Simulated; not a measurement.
## Bands, cutoff and cost in G0W0 for BiTeBr (2H monolayer (Janus))

How do accuracy and time trade against each other in G0W0 on BiTeBr (2H monolayer (Janus))?

Calculated with an electronic-structure code; G0W0 on PBE, plane waves, PAW.

Most raw output is cut from this account.

**1. The starting structure**

The cell holds 3 atoms: 1 Bi, 1 Te and 1 Br. Its edges and angles: a = 4.228 Å, b = 4.228 Å, c = 30.900 Å, α = 90.0°, β = 90.0°, γ = 120.0°. Vacuum lies along c.

As a file:

```cif
data_structure
_symmetry_space_group_name_H-M 'P 1'
_symmetry_Int_Tables_number 1
_cell_length_a 4.2284
_cell_length_b 4.2284
_cell_length_c 30.9000
_cell_angle_alpha 90.000
_cell_angle_beta 90.000
_cell_angle_gamma 120.000
_cell_volume 478.45
loop_
_atom_site_label
_atom_site_type_symbol
_atom_site_fract_x
_atom_site_fract_y
_atom_site_fract_z
_atom_site_occupancy
Bi1 Bi 0.33333 0.66667 0.50252 1
Te2 Te 0.66667 0.33333 0.56231 1
Br3 Br 0.66667 0.33333 0.43769 1
```

The structure was relaxed with PBE. The runs that relaxed it are not among those shown. Spin-orbit coupling is left out unless a step names it. The default PAW set here is soft_2. Its files were made with PBE. The Coulomb interaction is cut off across the vacuum.

**2. 104 empty bands, screening to 21 eV**

G0W0 replaces the xc potential by the self-energy, built once from these orbitals. Only a window of levels is corrected, while the sums run over the empty bands that the input names.

Contents of input.yaml:

```yaml
crystal:
  lattice:
    - [4.2283714997, 0.0, 0.0]
    - [-2.1141857498, 3.6618771354, 0.0]
    - [0.0, 0.0, 30.9]
  atoms:
    - { symbol: Bi, position: [0.3333333333, 0.6666666667, 0.5025204869] }
    - { symbol: Te, position: [0.6666666667, 0.3333333333, 0.5623106309] }
    - { symbol: Br, position: [0.6666666667, 0.3333333333, 0.4376893691] }
  periodic: [true, true, false]
kpoints:
  mp_grid: { grid: [6, 6, 1] }
hamiltonian:
  xc: pbe
scf:
  occupations: { method: fixed }
gw:
  n_empty_bands: 104
  ecut_chi: 21.0
  qp_bands: [v2, c2]
  qp_kpoints: band_edges
  screening: { model: contour_deformation }
```

Launch:

```bash
dft run input.yaml --threads 8 --pin off --max-ram 13824MiB --backend cpu --events-out ev --progress --plain --runs-dir out
```

It took 16 s on 8 threads of Arm Neoverse V2, shared host; peak memory 2.1 GiB; 1.9 min of CPU time.

This step gave:

```yaml
bands_summed: 123
plane_waves_in_the_screening_matrix: 113
q_points_in_the_mesh: 36
g0w0_gap_on_the_mesh: 2.597 eV
k_of_the_valence_top: 0, 0, 0
k_of_the_conduction_bottom: 0.3333, 0.3333, 0
starting_gap_on_the_mesh: 1.859 eV
z_at_the_valence_top: 0.7346
z_at_the_conduction_bottom: 0.7473
least_direct_g0w0_gap_on_the_computed_points: 3.108 eV
```

The gap on the mesh goes from 1.86 eV to 2.60 eV, a correction of +0.74 eV. Between the two edge states, bare exchange in place of the xc potential would open the gap by 4.81 eV, and correlation takes back 4.07 eV.

**3. 295 empty bands, screening to 42 eV**

Bands and screening cutoff are moved together, since each hides the error of the other.

input.yaml, as its differences from that of step 2:

```diff
@@ -17,4 +17,4 @@
 gw:
-  n_empty_bands: 104
-  ecut_chi: 21.0
+  n_empty_bands: 295
+  ecut_chi: 42.0
   qp_bands: [v2, c2]
```

Elapsed: 61 s, on 8 threads; peak memory 5.8 GiB; 7.6 min of CPU time.

Numbers from this step:

* bands summed: 314
* plane waves in the screening matrix: 285
* q-points in the mesh: 36
* G0W0 gap on the mesh: 2.679 eV
* k of the valence top: 0, 0, 0
* k of the conduction bottom: 0.3333, 0.3333, 0
* starting gap on the mesh: 1.859 eV
* Z at the valence top: 0.7268
* Z at the conduction bottom: 0.7414
* least direct G0W0 gap on the computed points: 3.153 eV

Against the run with 6×6×1 mesh, 104 empty bands, screening to 21 eV, the gap moves by +0.08 eV.

**4. 636 empty bands, screening to 70 eV**

input.yaml, as its differences from that of step 3:

```diff
@@ -16,5 +16,6 @@
   occupations: { method: fixed }
+  convergence: { dr2_threshold: 1.0e-10 }
 gw:
-  n_empty_bands: 295
-  ecut_chi: 42.0
+  n_empty_bands: 636
+  ecut_chi: 70.0
   qp_bands: [v2, c2]
```

Elapsed: 4.7 min, on 8 threads; peak memory 11 GiB; 35 min of CPU time.

Numbers from this step:

```
bands summed                                 : 655
plane waves in the screening matrix          : 613
G0W0 gap on the mesh                         : 2.768 eV
k of the valence top                         : 0, 0, 0
k of the conduction bottom                   : 0.3333, 0.3333, 0
starting gap on the mesh                     : 1.859 eV
least direct G0W0 gap on the computed points : 3.200 eV
```

Against the run with 6×6×1 mesh, 295 empty bands, screening to 42 eV, the gap moves by +0.09 eV.

**5. 1168 empty bands, screening to 105 eV**

input.yaml, as its differences from that of step 4:

```diff
@@ -16,6 +16,5 @@
   occupations: { method: fixed }
-  convergence: { dr2_threshold: 1.0e-10 }
 gw:
-  n_empty_bands: 636
-  ecut_chi: 70.0
+  n_empty_bands: 1168
+  ecut_chi: 105.0
   qp_bands: [v2, c2]
```

The job ended after 24 min (8 threads; peak memory 10 GiB).

Numbers from this step:

```yaml
bands_summed: 1187
plane_waves_in_the_screening_matrix: 1203
g0w0_gap_on_the_mesh: 2.802 eV
k_of_the_valence_top: 0, 0, 0
k_of_the_conduction_bottom: 0.3333, 0.3333, 0
starting_gap_on_the_mesh: 1.859 eV
least_direct_g0w0_gap_on_the_computed_points: 3.222 eV
```

Against the run with 6×6×1 mesh, 636 empty bands, screening to 70 eV, the gap moves by +0.03 eV.

**6. Changing the k mesh: 3×3×1 mesh, 295 empty bands, screening to 42 eV**

Only the mesh changes. It samples the long-range screening, which converges on its own terms. Bands and cutoff differ from the step before, so it is read against an earlier run that matches them.

input.yaml, as its differences from that of step 5:

```diff
@@ -11,3 +11,3 @@
 kpoints:
-  mp_grid: { grid: [6, 6, 1] }
+  mp_grid: { grid: [3, 3, 1] }
 hamiltonian:
@@ -17,4 +17,4 @@
 gw:
-  n_empty_bands: 1168
-  ecut_chi: 105.0
+  n_empty_bands: 295
+  ecut_chi: 42.0
   qp_bands: [v2, c2]
```

Elapsed: 21 s, on 8 threads; peak memory 2.7 GiB.

This step gave:

```yaml
bands_summed: 314
plane_waves_in_the_screening_matrix: 285
g0w0_gap_on_the_mesh: 2.462 eV
k_of_the_valence_top: 0, 0, 0
k_of_the_conduction_bottom: 0.3333, 0.3333, 0
starting_gap_on_the_mesh: 1.844 eV
least_direct_g0w0_gap_on_the_computed_points: 2.965 eV
```

Against the run with 6×6×1 mesh, 295 empty bands, screening to 42 eV, the gap moves by −0.22 eV.

**7. Convergence and cost**

Times are wall times on 8 threads of Arm Neoverse V2, shared host, good to a factor of about two.

```
 mesh        files            frequency  bands summed  cutoff (eV)  start (eV)  G0W0 (eV)     time  host memory (GiB)
6×6×1  default PAW  contour deformation           123           21       1.859      2.597     16 s                2.1
6×6×1  default PAW  contour deformation           314           42       1.859      2.679     61 s                5.8
6×6×1  default PAW  contour deformation           655           70       1.859      2.768  4.7 min                 11
6×6×1  default PAW  contour deformation          1187          105       1.859      2.802   24 min                 10
3×3×1  default PAW  contour deformation           314           42       1.844      2.462     21 s                2.7
```

How the two edges are built up, in eV (the quasiparticle level is the starting level plus Σx plus Σc less Vxc):

```
       run               edge  start      Σx     Σc     Vxc     Z     QP
 123 bands        valence top  -6.25  -16.09   1.72  -14.40  0.73  -6.22
 123 bands  conduction bottom  -4.39   -9.09  -2.35  -12.21  0.75  -3.63
 314 bands        valence top  -6.25  -16.09   1.43  -14.40  0.73  -6.51
 314 bands  conduction bottom  -4.39   -9.09  -2.56  -12.21  0.74  -3.83
 655 bands        valence top  -6.25  -16.09   1.17  -14.40  0.72  -6.77
 655 bands  conduction bottom  -4.39   -9.09  -2.73  -12.21  0.74  -4.01
1187 bands        valence top  -6.25  -16.09   1.00  -14.40  0.72  -6.94
1187 bands  conduction bottom  -4.39   -9.09  -2.87  -12.21  0.74  -4.14
```

**8. Results**

| Quantity | Value |
| --- | --- |
| 123 bands, 21 eV | 2.597 eV |
| 314 bands, 42 eV | 2.679 eV |
| 655 bands, 70 eV | 2.768 eV |
| 1187 bands, 105 eV | 2.802 eV |
| estimated limit in bands and cutoff | 2.84 eV |
| mesh and start | 6×6×1, PBE |

**Reading.** A line in one over the bands through the two highest rungs gives 2.84 eV, +0.04 eV from the top rung; the pair below gives 2.85 eV, in fair agreement. The rungs stand 0.25 eV (123 bands), 0.16 eV (314 bands), 0.08 eV (655 bands) and 0.04 eV (1187 bands) from it. From 123 to 1187 bands the gap moves by +0.20 eV while the time grows 90-fold. Σc changes by −0.72 eV at the valence top and −0.51 eV at the conduction bottom, so the levels themselves move more than the gap between them. On the 3×3×1 mesh in place of 6×6×1 the gap differs by −0.22 eV, of which −0.01 eV is already in the start. The cheapest rung within 0.1 eV of this estimate is that with 655 bands (4.7 min). Where an edge is built on 6p states of lead, bismuth or thallium, scalar-relativistic gaps usually stand too wide, by a few tenths to over one eV. The mesh in the plane is coarse for a sheet; gap and any exciton binding can still move on denser ones. The many-body steps are scalar-relativistic: spin-orbit coupling is not in them.

[Paths, hosts, dates, memory and timing lines, banners, echoed tables and standing remarks are left out of the program output.]

[Logs are printed without paths, hosts, clocks, repeated set-up lines and the standing remarks that a program may print on its own settings, such as how far it seeks lower states.]

[Runs of the session that timed out or met a known fault of the program may be left out.]

[Cells called generated may have been cut or substituted from an entry of the Crystallography Open Database or the Materials Project.]

[Hosts, paths, dates, database ids (printed as entryN), source tags and the programs' standing remarks are cut or masked in the printed files.]
